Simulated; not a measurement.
# Random alloy of the monoclinic HfO2-TiO2 line, x = 0.3125 (96 atoms): relaxation and levels of theory

Which bonds does the relaxation leave, and how do the Kohn-Sham gap, forces and pressure change with k-mesh and functional?

Calculated with an electronic-structure code: Kohn-Sham DFT, PBE, PAW (set soft_2), plane waves; cutoff 420 eV, k-mesh 2×2×2, fermi-dirac smearing of 0.025 eV.

**The cell**

The cell holds 96 atoms: 22 Hf, 64 O and 10 Ti. Its edges and angles: a = 10.119 Å, b = 10.218 Å, c = 10.473 Å, α = 90.0°, β = 99.6°, γ = 90.0°. It derives from HfO2 (monoclinic HfO2-TiO2) and TiO2, repeated 2×2×2. Monoclinic HfO2-TiO2: 96 atoms, 10 of 32 Hf sites given to Ti at random, cell and internal coordinates interpolated linearly between the end members (Vegard's rule); not relaxed, displaced by a Gaussian of 0.02 Å. Lattice constants are starting values near those of PBE.

Cell and atoms were relaxed with PBE. The walk converged after 8 steps by the program's count, with a largest force component of 0.0108 eV/Å; it began at an r.m.s. force component of 0.73 eV/Å. The edges went from 10.119, 10.218, 10.473 to 10.157, 10.253, 10.600 Å, and the volume from 11.122 to 11.327 Å³ an atom (+1.8 %).

The input of the reference single point:

```yaml
crystal:
  lattice:
    - [10.15737, 0.00494, -0.03527]
    - [0.00499, 10.25319, 0.0243]
    - [-1.78925, 0.0237, 10.44777]
  atoms:
    - { symbol: Hf, position: [0.13771, 0.01872, 0.10741] }
    - { symbol: Hf, position: [0.36103, 0.26954, 0.14317] }
    - { symbol: Hf, position: [0.36112, 0.4782, 0.3978] }
    - { symbol: Hf, position: [0.14519, 0.22472, 0.36404] }
    [... 90 atom lines left out ...]
    - { symbol: O, position: [0.77052, 0.62464, 0.76054] }
    - { symbol: O, position: [0.72646, 0.87561, 0.97675] }
kpoints:
  mp_grid: { grid: [2, 2, 2] }
hamiltonian:
  xc: pbe
scf:
  occupations: { method: fermi_dirac, width: 0.025 }
output:
  forces: true
  stress: true
  populations: true
  dos:
    method: { smearing: { sigma: 0.08 } }
    de: 0.05
    projected: { site_lists: { Hf: [Hf], O: [O], Ti: [Ti] } }
  eigenvalues: true
  write_density: true
  write_potential: true
  volumetric_format: npy
```

**Bonds after relaxation**

Bonds by pair of elements; cutoffs follow the first minimum of g(r), held within bounds set by covalent radii, and pairs that aren't listed don't count as bonded:

```tsv
pair A-B	cutoff (Å)	bonds	mean length (Å)	spread (Å)	shortest (Å)	B about A	A about B
O-Hf	2.82	154	2.15	0.088	2.01	2.41	7
O-Ti	2.98	70	2.09	0.174	1.82	1.09	7
```

How many atoms have how many bonded neighbours:

```tsv
element	mean	3	4	7
Hf	7	0	0	22
O	3.5	32	32	0
Ti	7	0	0	10
```

**Levels of theory**

Single points at the relaxed geometry:

```
functional  k-mesh  Kohn-Sham gap (eV)  pressure (GPa)  r.m.s. force component (eV/Å)  SCF cycles   time
       PBE   2×2×2               2.715            0.01                          0.003          11   12 s
       PBE   3×3×3               2.718            0.01                          0.003          11   20 s
       PBE   1×1×1               2.728            0.05                          0.008          11  8.6 s
     HSE06   1×1×1               4.308           -6.34                          0.120          27   60 s
    r2SCAN   2×2×2               3.072           -5.51                          0.047          11   13 s
    PBEsol   2×2×2               2.687           -7.17                          0.043          12   11 s
```

The gap is that between the highest filled and lowest empty Kohn-Sham level on the run's k-points. Cutoffs: 420 eV for PBE, HSE06 and PBEsol; 500 eV for r2SCAN.

**Findings**

The Kohn-Sham gap is 2.71 eV with PBE on the 2×2×2 mesh and 2.72 eV on 3×3×3. On the 1×1×1 mesh HSE06 changes the gap by +1.58 eV against PBE. Carrying that shift over to the 3×3×3 mesh gives 2.72 + 1.58 = 4.30 eV, an estimate that takes the shift to be alike at all k-points. On the reference's mesh the gap changes with r2SCAN by +0.36 eV and PBEsol by -0.03 eV. Against the reference the pressure changes with r2SCAN by -5.5 GPa and PBEsol by -7.2 GPa; a negative change means a smaller volume than PBE would take. The denser mesh moves the energy by -0.0 meV/atom and the pressure by +0.00 GPa.

Limits: All single points share the geometry relaxed with PBE. One random arrangement of the atoms on their sites. Spin–orbit coupling is left out, which matters for the levels of the heavy elements. In some runs the program notes that the exchange threshold is loose for the stress and the SCF threshold is loose for the stress.

Measured cost of this study's runs, whether or not they are used above (Hf11Ti5O32, 96 atoms), all on 1 × NVIDIA H100 80GB HBM3 with 6 threads of AMD EPYC 7R13 (Zen 3), shared host:

| run | level | k-mesh | cutoff | wall time |
| --- | --- | --- | --- | --- |
| SCF | PBE | 2×2×2 | 420 eV | 6.3 s |
| cell relaxation | PBE | 2×2×2 | 420 eV | 49 s |
| SCF and DOS | PBE | 2×2×2 | 420 eV | 12 s |
| SCF and DOS | PBE | 3×3×3 | 420 eV | 20 s |
| SCF and DOS | PBE | 1×1×1 | 420 eV | 8.6 s |
| SCF and DOS | HSE06 | 1×1×1 | 420 eV | 60 s |
| SCF and DOS | r2SCAN | 2×2×2 | 500 eV | 13 s |
| SCF and DOS | PBEsol | 2×2×2 | 420 eV | 11 s |

[Logs are printed without paths, hosts, clocks, repeated set-up lines and the standing remarks that a program may print on its own settings, such as how far it seeks lower states.]

[Hosts, paths, dates, database ids (printed as entryN), source tags and the programs' standing remarks are cut or masked in the printed files.]
